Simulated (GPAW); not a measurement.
# A Ge chain with one atom pushed 0.7 Å aside at constant bond length: converging a transmission

How do the numerical settings move the conductance of a Ge chain with one atom pushed 0.7 Å aside at constant bond length?

Main program and level: GPAW 26.7.0; GPAW LCAO, PAW setups; Landauer transmission from Green's functions with principal layers (ASE), zero bias.

## (1) Set-up

The cell holds 11 atoms: 11 Ge. Cell: a = 9.000 Å, b = 9.000 Å, c = 25.637 Å, α = 90.0°, β = 90.0°, γ = 90.0°. Regions: left lead, 5 atoms (5 Ge); channel, 1 atom (1 Ge); right lead, 5 atoms (5 Ge). Vacuum lies along a and b. The structure is stacked along c, and the current runs across the ab planes.

## (2) Base settings

All settings start at ordinary values; they are then varied in turn, with meshes following the cell where its length changes.

run.py

```python
import json
import numpy as np
from ase import Atoms
from ase.transport.calculators import TransportCalculator
from gpaw import GPAW, FermiDirac
from gpaw.lcao.tools import get_lcao_hamiltonian
from scipy.linalg import eigh

# The junction with lead layers at both ends, along the third cell vector
device = Atoms(
    ['Ge', 'Ge', 'Ge', 'Ge', 'Ge', 'Ge', 'Ge', 'Ge', 'Ge', 'Ge', 'Ge'],
    positions=[
        [4.50000, 4.50000, 1.17500],
        [4.50000, 4.50000, 3.52500],
        [4.50000, 4.50000, 5.87500],
        [4.50000, 4.50000, 8.22500],
        [4.50000, 4.50000, 10.57500],
        [5.20000, 4.50000, 12.81832],
        [4.50000, 4.50000, 15.06165],
        [4.50000, 4.50000, 17.41165],
        [4.50000, 4.50000, 19.76165],
        [4.50000, 4.50000, 22.11165],
        [4.50000, 4.50000, 24.46165]],
    cell=[[9.0, 0.0, 0.0], [0.0, 9.0, 0.0], [0.0, 0.0, 25.63665]],
    pbc=True)

# One principal layer of the lead: the first 3 atoms of the device
lead = Atoms(
    ['Ge', 'Ge', 'Ge'],
    positions=[
        [4.50000, 4.50000, 1.17500],
        [4.50000, 4.50000, 3.52500],
        [4.50000, 4.50000, 5.87500]],
    cell=[[9.0, 0.0, 0.0], [0.0, 9.0, 0.0], [0.0, 0.0, 7.05]],
    pbc=True)

settings = dict(mode='lcao', basis='dzp', xc='LDA', h=0.2,
                occupations=FermiDirac(0.1), maxiter=250,
                mixer=dict(beta=0.1, nmaxold=8, weight=100.0),
                convergence=dict(density=0.0001))
energies = np.arange(-2, 2 + 1e-9, 0.05)
eta = 0.0001
n1, n2 = 1, 1
# k and -k transmit alike, so half of the mesh across the current serves
mesh = [(i, j) for i in range(n1) for j in range(n2) if (i, j) <= (-i % n1, -j % n2)]
weights = np.array([1 if (i, j) == (-i % n1, -j % n2) else 2 for i, j in mesh]) / (n1 * n2)

# [... helper functions left out ...]
fermi_lead = ground_state(lead, (1, 1, 16), 'lead.txt')
fermi_device = ground_state(device, (1, 1, 3), 'device.txt')
# [... loop over the mesh left out, but for ...]
        # Shift the lead onto the potential of the device's first layer
        shift = ((H[:, 0, 0] - H0[:, 0, 0]) / S0[0, 0]).real.mean()
# [...]
kT = 8.617333e-5 * 500
bias = [0.1, 0.2, 0.5, 1.0, 1.5, 2.0]
# [... integrals and printing left out ...]
```

Run with:

```console
> OMP_NUM_THREADS=1 OPENBLAS_NUM_THREADS=2 python run.py
```

The log of the run:

```text
basis functions: device 143, principal layer 39
Fermi level: lead -3.7682 eV, device -3.7326 eV; lead shifted by -0.0146 eV
largest coupling past the next layer 9.55e-06 eV, largest misfit of the first layer 0.012 eV
  E-E_F (eV)   T (one spin)  [channel counts left out]
    -2.000    9.0699e-01
    -1.950    8.9946e-01
    -1.900    8.9097e-01
    -1.850    8.8135e-01
    -1.800    8.7038e-01
    -1.750    8.5783e-01
    -1.700    8.4334e-01
    -1.650    8.2652e-01
    -1.600    8.0683e-01
    -1.550    7.8357e-01
    -1.500    7.5581e-01
    -1.450    7.2234e-01
    -1.400    6.8146e-01
    -1.350    6.3086e-01
    -1.300    5.6729e-01
    -1.250    4.8610e-01
[...]
1.650    2.9638e+00
     1.700    2.9629e+00
     1.750    2.9618e+00
     1.800    2.9604e+00
     1.850    2.9589e+00
     1.900    2.9571e+00
     1.950    2.9551e+00
     2.000    2.9528e+00
conductance at 500 K: 2.8907 G0 a cell; thermopower -0.5262 uV/K
current from the zero-bias T(E) at 0.1 V: 22.397 uA
current from the zero-bias T(E) at 0.2 V: 44.789 uA
current from the zero-bias T(E) at 0.5 V: 111.9 uA
current from the zero-bias T(E) at 1.0 V: 223.19 uA
current from the zero-bias T(E) at 1.5 V: 332.86 uA
current from the zero-bias T(E) at 2.0 V: 437.35 uA
```

It took 40 s on 2 threads of Arm Neoverse N1, shared host; peak memory 0.82 GiB.

Numbers from this step:

| Item | Value |
| --- | --- |
| conductance | 2.891 G₀ |
| largest coupling past the next principal layer | 9.55e-6 eV |
| largest misfit of the first principal layer | 0.01205 eV |
| shift that aligns the lead | -0.01458 eV |
| basis functions of the junction | 143 |
| basis functions of a principal layer | 39 |
| transmission at the Fermi level (one spin) | 2.891 |

One spin. Table of transmission, zone mean by energy, zero at the Fermi level:

```csv
energy (eV),"transmission, zone mean"
-2.00,0.907
-1.90,0.891
-1.80,0.870
-1.70,0.843
-1.55,0.784
-1.45,0.722
-1.35,0.631
-1.25,0.486
-1.15,0.238
-1.05,2.02
-0.90,2.48
-0.80,2.61
-0.70,2.69
-0.60,2.74
-0.50,2.78
-0.40,2.82
-0.25,2.85
-0.15,2.87
-0.05,2.89
0.00,2.89
0.05,2.90
0.15,2.91
0.25,2.92
0.40,2.93
0.50,2.94
0.60,2.94
0.70,2.95
0.80,2.95
0.90,2.96
1.05,2.96
1.15,2.96
1.25,2.96
1.35,2.97
1.45,2.97
1.55,2.96
1.70,2.96
1.80,2.96
1.90,2.96
2.00,2.95
```

Not self-consistent under bias; the bias window is split evenly. The current through one cell, from the zero-bias transmission by bias:

```csv
bias (V),"current through one cell, from the zero-bias transmission (μA)"
0.100,22.4
0.200,44.8
0.500,112
1.000,223
1.500,333
2.000,437
```

Couplings past the next layer reach 9.5e-6 eV, small enough to drop; the matrix elements of the cell's first layer differ from the bulk lead's by up to 0.012 eV. That layer keeps its own values in the calculation, and only beyond it is the lead taken as perfect. The Fermi levels of lead and junction count from different zeros of potential, one for each periodic cell; with both set to zero, the small remaining shift is what aligns them. By hand: G = 2.891 × 77.48 μS = 224 μS, a resistance of 4.46 kΩ; at 0.1 V a linear junction would pass 22.4 μA, and the integral over the bias window gives 22.4 μA.

## (3) Width of the vacuum box

The images of the wire across the vacuum must not overlap or polarise each other.

The cell differs from the one that the last finished run ended in (a 9.000 → 5.000 Å, b 9.000 → 5.000 Å).

run.py: that of step 2 with these lines changed.

```diff
@@ -12,14 +12,14 @@
     positions=[
-        [4.50000, 4.50000, 1.17500],
-        [4.50000, 4.50000, 3.52500],
-        [4.50000, 4.50000, 5.87500],
-        [4.50000, 4.50000, 8.22500],
-        [4.50000, 4.50000, 10.57500],
-        [5.20000, 4.50000, 12.81832],
-        [4.50000, 4.50000, 15.06165],
-        [4.50000, 4.50000, 17.41165],
-        [4.50000, 4.50000, 19.76165],
-        [4.50000, 4.50000, 22.11165],
-        [4.50000, 4.50000, 24.46165]],
-    cell=[[9.0, 0.0, 0.0], [0.0, 9.0, 0.0], [0.0, 0.0, 25.63665]],
+        [2.50000, 2.50000, 1.17500],
+        [2.50000, 2.50000, 3.52500],
+        [2.50000, 2.50000, 5.87500],
+        [2.50000, 2.50000, 8.22500],
+        [2.50000, 2.50000, 10.57500],
+        [3.20000, 2.50000, 12.81832],
+        [2.50000, 2.50000, 15.06165],
+        [2.50000, 2.50000, 17.41165],
+        [2.50000, 2.50000, 19.76165],
+        [2.50000, 2.50000, 22.11165],
+        [2.50000, 2.50000, 24.46165]],
+    cell=[[5.0, 0.0, 0.0], [0.0, 5.0, 0.0], [0.0, 0.0, 25.63665]],
     pbc=True)
@@ -30,6 +30,6 @@
     positions=[
-        [4.50000, 4.50000, 1.17500],
-        [4.50000, 4.50000, 3.52500],
-        [4.50000, 4.50000, 5.87500]],
-    cell=[[9.0, 0.0, 0.0], [0.0, 9.0, 0.0], [0.0, 0.0, 7.05]],
+        [2.50000, 2.50000, 1.17500],
+        [2.50000, 2.50000, 3.52500],
+        [2.50000, 2.50000, 5.87500]],
+    cell=[[5.0, 0.0, 0.0], [0.0, 5.0, 0.0], [0.0, 0.0, 7.05]],
     pbc=True)
```

The log of the run:

```text
basis functions: device 143, principal layer 39
Fermi level: lead -0.4237 eV, device -0.3742 eV; lead shifted by -0.0007 eV
largest coupling past the next layer 9.53e-06 eV, largest misfit of the first layer 0.015 eV
  E-E_F (eV)   T (one spin)  [channel counts left out]
    -2.000    9.3543e-01
    -1.950    9.3050e-01
    -1.900    9.2501e-01
    -1.850    9.1887e-01
    -1.800    9.1197e-01
    -1.750    9.0417e-01
    -1.700    8.9530e-01
    -1.650    8.8516e-01
    -1.600    8.7345e-01
    -1.550    8.5985e-01
    -1.500    8.4388e-01
    -1.450    8.2493e-01
    -1.400    8.0215e-01
    -1.350    7.7438e-01
    -1.300    7.3992e-01
    -1.250    6.9625e-01
[...]
1.650    2.7954e+00
     1.700    2.7799e+00
     1.750    2.7636e+00
     1.800    2.7463e+00
     1.850    2.7281e+00
     1.900    2.7091e+00
     1.950    2.6892e+00
     2.000    2.6685e+00
conductance at 500 K: 2.8712 G0 a cell; thermopower -0.6926 uV/K
current from the zero-bias T(E) at 0.1 V: 22.245 uA
current from the zero-bias T(E) at 0.2 V: 44.483 uA
current from the zero-bias T(E) at 0.5 V: 111.09 uA
current from the zero-bias T(E) at 1.0 V: 221.24 uA
current from the zero-bias T(E) at 1.5 V: 329 uA
current from the zero-bias T(E) at 2.0 V: 428 uA
```

It took 46 s on 2 threads; peak memory 0.44 GiB.

This step gave:

| Quantity | Value |
| --- | --- |
| conductance | 2.871 G₀ |
| largest coupling past the next principal layer | 9.53e-6 eV |
| largest misfit of the first principal layer | 0.01498 eV |
| shift that aligns the lead | -6.62e-4 eV |
| transmission at the Fermi level (one spin) | 2.872 |

One spin. The transmission, zone mean by energy, zero at the Fermi level:

energy (eV), transmission, zone mean and a bar from the least value:
```
    -2.00       0.94 #####
    -1.85       0.92 #####
    -1.70       0.90 ####
    -1.60       0.87 ####
    -1.45       0.82 ###
    -1.30       0.74 ##
    -1.15       0.56 
    -1.05       0.56 
    -0.90       2.31 ######################
    -0.75       2.55 #########################
    -0.60       2.67 ###########################
    -0.50       2.73 ###########################
    -0.35       2.79 ############################
    -0.20       2.83 #############################
    -0.05       2.86 #############################
     0.00       2.87 #############################
     0.05       2.88 #############################
     0.20       2.90 ##############################
     0.35       2.91 ##############################
     0.50       2.92 ##############################
     0.60       2.92 ##############################
     0.70       2.93 ##############################
     0.75       2.93 ##############################
     0.90       2.92 ##############################
     1.05       2.91 ##############################
     1.15       2.90 ##############################
     1.30       2.88 #############################
     1.45       2.85 #############################
     1.60       2.81 #############################
     1.70       2.78 ############################
     1.85       2.73 ###########################
     2.00       2.67 ###########################
```

Not self-consistent under bias; the bias window is split evenly. Table of current through one cell, from the zero-bias transmission by bias:

```csv
bias (V),"current through one cell, from the zero-bias transmission (μA)"
0.100,22.2
0.200,44.5
0.500,111
1.000,221
1.500,329
2.000,428
```

The conductance, 2.87 G₀, lies 0.7 % below that of the base run.

## (4) Varying the width of the vacuum box, box 6 Å

The cell differs from the one that the last finished run ended in (a 5.000 → 6.000 Å, b 5.000 → 6.000 Å).

run.py: that of step 3 with these lines changed.

```diff
@@ -12,14 +12,14 @@
     positions=[
-        [2.50000, 2.50000, 1.17500],
-        [2.50000, 2.50000, 3.52500],
-        [2.50000, 2.50000, 5.87500],
-        [2.50000, 2.50000, 8.22500],
-        [2.50000, 2.50000, 10.57500],
-        [3.20000, 2.50000, 12.81832],
-        [2.50000, 2.50000, 15.06165],
-        [2.50000, 2.50000, 17.41165],
-        [2.50000, 2.50000, 19.76165],
-        [2.50000, 2.50000, 22.11165],
-        [2.50000, 2.50000, 24.46165]],
-    cell=[[5.0, 0.0, 0.0], [0.0, 5.0, 0.0], [0.0, 0.0, 25.63665]],
+        [3.00000, 3.00000, 1.17500],
+        [3.00000, 3.00000, 3.52500],
+        [3.00000, 3.00000, 5.87500],
+        [3.00000, 3.00000, 8.22500],
+        [3.00000, 3.00000, 10.57500],
+        [3.70000, 3.00000, 12.81832],
+        [3.00000, 3.00000, 15.06165],
+        [3.00000, 3.00000, 17.41165],
+        [3.00000, 3.00000, 19.76165],
+        [3.00000, 3.00000, 22.11165],
+        [3.00000, 3.00000, 24.46165]],
+    cell=[[6.0, 0.0, 0.0], [0.0, 6.0, 0.0], [0.0, 0.0, 25.63665]],
     pbc=True)
@@ -30,6 +30,6 @@
     positions=[
-        [2.50000, 2.50000, 1.17500],
-        [2.50000, 2.50000, 3.52500],
-        [2.50000, 2.50000, 5.87500]],
-    cell=[[5.0, 0.0, 0.0], [0.0, 5.0, 0.0], [0.0, 0.0, 7.05]],
+        [3.00000, 3.00000, 1.17500],
+        [3.00000, 3.00000, 3.52500],
+        [3.00000, 3.00000, 5.87500]],
+    cell=[[6.0, 0.0, 0.0], [0.0, 6.0, 0.0], [0.0, 0.0, 7.05]],
     pbc=True)
```

The log of the run:

```text
basis functions: device 143, principal layer 39
Fermi level: lead -1.9915 eV, device -1.9434 eV; lead shifted by -0.0177 eV
largest coupling past the next layer 9.57e-06 eV, largest misfit of the first layer 0.014 eV
  E-E_F (eV)   T (one spin)  [channel counts left out]
    -2.000    9.1200e-01
    -1.950    9.0496e-01
    -1.900    8.9704e-01
    -1.850    8.8811e-01
    -1.800    8.7797e-01
    -1.750    8.6641e-01
    -1.700    8.5314e-01
    -1.650    8.3780e-01
    -1.600    8.1991e-01
    -1.550    7.9889e-01
    -1.500    7.7391e-01
    -1.450    7.4390e-01
    -1.400    7.0738e-01
    -1.350    6.6227e-01
    -1.300    6.0558e-01
    -1.250    5.3283e-01
[...]
1.650    2.9334e+00
     1.700    2.9297e+00
     1.750    2.9256e+00
     1.800    2.9211e+00
     1.850    2.9161e+00
     1.900    2.9107e+00
     1.950    2.9048e+00
     2.000    2.8985e+00
conductance at 500 K: 2.8824 G0 a cell; thermopower -0.5665 uV/K
current from the zero-bias T(E) at 0.1 V: 22.332 uA
current from the zero-bias T(E) at 0.2 V: 44.66 uA
current from the zero-bias T(E) at 0.5 V: 111.56 uA
current from the zero-bias T(E) at 1.0 V: 222.45 uA
current from the zero-bias T(E) at 1.5 V: 331.6 uA
current from the zero-bias T(E) at 2.0 V: 435.34 uA
```

Run time: 36 s. Hardware: 2 threads; peak memory 0.49 GiB.

Numbers from this step:

| Item | Value |
| --- | --- |
| conductance | 2.882 G₀ |
| largest coupling past the next principal layer | 9.57e-6 eV |
| largest misfit of the first principal layer | 0.01424 eV |
| shift that aligns the lead | -0.01772 eV |
| transmission at the Fermi level (one spin) | 2.883 |

One spin. The transmission, zone mean by energy, zero at the Fermi level:

```csv
energy (eV),"transmission, zone mean"
-2.00,0.912
-1.85,0.888
-1.70,0.853
-1.60,0.820
-1.45,0.744
-1.30,0.606
-1.15,0.303
-1.05,1.95
-0.90,2.45
-0.75,2.63
-0.60,2.72
-0.50,2.77
-0.35,2.82
-0.20,2.85
-0.05,2.88
0.00,2.88
0.05,2.89
0.20,2.91
0.35,2.92
0.50,2.93
0.60,2.94
0.75,2.94
0.90,2.95
1.05,2.95
1.15,2.95
1.30,2.95
1.45,2.94
1.60,2.94
1.70,2.93
1.85,2.92
2.00,2.90
```

Not self-consistent under bias; the bias window is split evenly. The current through one cell, from the zero-bias transmission by bias:

```csv
bias (V),"current through one cell, from the zero-bias transmission (μA)"
0.100,22.3
0.200,44.7
0.500,112
1.000,222
1.500,332
2.000,435
```

The conductance, 2.88 G₀, lies 0.3 % below that of the base run.

## (5) Varying the width of the vacuum box, box 7.5 × 7.5 Å

The cell differs from the one that the last finished run ended in (a 6.000 → 7.500 Å, b 6.000 → 7.500 Å).

run.py: that of step 4 with these lines changed.

```diff
@@ -12,14 +12,14 @@
     positions=[
-        [3.00000, 3.00000, 1.17500],
-        [3.00000, 3.00000, 3.52500],
-        [3.00000, 3.00000, 5.87500],
-        [3.00000, 3.00000, 8.22500],
-        [3.00000, 3.00000, 10.57500],
-        [3.70000, 3.00000, 12.81832],
-        [3.00000, 3.00000, 15.06165],
-        [3.00000, 3.00000, 17.41165],
-        [3.00000, 3.00000, 19.76165],
-        [3.00000, 3.00000, 22.11165],
-        [3.00000, 3.00000, 24.46165]],
-    cell=[[6.0, 0.0, 0.0], [0.0, 6.0, 0.0], [0.0, 0.0, 25.63665]],
+        [3.75000, 3.75000, 1.17500],
+        [3.75000, 3.75000, 3.52500],
+        [3.75000, 3.75000, 5.87500],
+        [3.75000, 3.75000, 8.22500],
+        [3.75000, 3.75000, 10.57500],
+        [4.45000, 3.75000, 12.81832],
+        [3.75000, 3.75000, 15.06165],
+        [3.75000, 3.75000, 17.41165],
+        [3.75000, 3.75000, 19.76165],
+        [3.75000, 3.75000, 22.11165],
+        [3.75000, 3.75000, 24.46165]],
+    cell=[[7.5, 0.0, 0.0], [0.0, 7.5, 0.0], [0.0, 0.0, 25.63665]],
     pbc=True)
@@ -30,6 +30,6 @@
     positions=[
-        [3.00000, 3.00000, 1.17500],
-        [3.00000, 3.00000, 3.52500],
-        [3.00000, 3.00000, 5.87500]],
-    cell=[[6.0, 0.0, 0.0], [0.0, 6.0, 0.0], [0.0, 0.0, 7.05]],
+        [3.75000, 3.75000, 1.17500],
+        [3.75000, 3.75000, 3.52500],
+        [3.75000, 3.75000, 5.87500]],
+    cell=[[7.5, 0.0, 0.0], [0.0, 7.5, 0.0], [0.0, 0.0, 7.05]],
     pbc=True)
```

The log of the run:

```text
basis functions: device 143, principal layer 39
Fermi level: lead -3.2143 eV, device -3.1739 eV; lead shifted by -0.0143 eV
largest coupling past the next layer 9.55e-06 eV, largest misfit of the first layer 0.013 eV
  E-E_F (eV)   T (one spin)  [channel counts left out]
    -2.000    9.0691e-01
    -1.950    8.9939e-01
    -1.900    8.9091e-01
[...]
1.950    2.9497e+00
     2.000    2.9470e+00
conductance at 500 K: 2.8888 G0 a cell; thermopower -0.531 uV/K
current from the zero-bias T(E) at 0.1 V: 22.382 uA
current from the zero-bias T(E) at 0.2 V: 44.759 uA
current from the zero-bias T(E) at 0.5 V: 111.82 uA
current from the zero-bias T(E) at 1.0 V: 223.03 uA
current from the zero-bias T(E) at 1.5 V: 332.64 uA
current from the zero-bias T(E) at 2.0 V: 437.06 uA
```

It took 34 s on 2 threads; peak memory 0.63 GiB.

One spin. Table of transmission, zone mean by energy, zero at the Fermi level:

energy (eV), transmission, zone mean and a bar:
```
    -2.00       0.91 #######
    -1.90       0.89 #######
    -1.80       0.87 #######
    -1.70       0.84 #######
    -1.55       0.78 ######
    -1.45       0.72 #####
    -1.35       0.63 ####
    -1.25       0.49 ###
    -1.15       0.24 
    -1.05       2.01 ####################
    -0.90       2.48 #########################
    -0.80       2.61 ##########################
    -0.70       2.68 ###########################
    -0.60       2.74 ############################
    -0.50       2.78 ############################
    -0.40       2.81 ############################
    -0.25       2.85 #############################
    -0.15       2.87 #############################
    -0.05       2.88 #############################
     0.00       2.89 #############################
     0.05       2.90 #############################
     0.15       2.91 #############################
     0.25       2.91 #############################
     0.40       2.93 ##############################
     0.50       2.93 ##############################
     0.60       2.94 ##############################
     0.70       2.95 ##############################
     0.80       2.95 ##############################
     0.90       2.95 ##############################
     1.05       2.96 ##############################
     1.15       2.96 ##############################
     1.25       2.96 ##############################
     1.35       2.96 ##############################
     1.45       2.96 ##############################
     1.55       2.96 ##############################
     1.70       2.96 ##############################
     1.80       2.96 ##############################
     1.90       2.95 ##############################
     2.00       2.95 ##############################
```

The conductance equals that of the base run to 0.2 %.

(Continued in part 2 of 4.)

[Logs are printed without paths, hosts, clocks, repeated set-up lines and the standing remarks that a program may print on its own settings, such as how far it seeks lower states.]

[Hosts, paths, dates, database ids (printed as entryN), source tags and the programs' standing remarks are cut or masked in the printed files.]
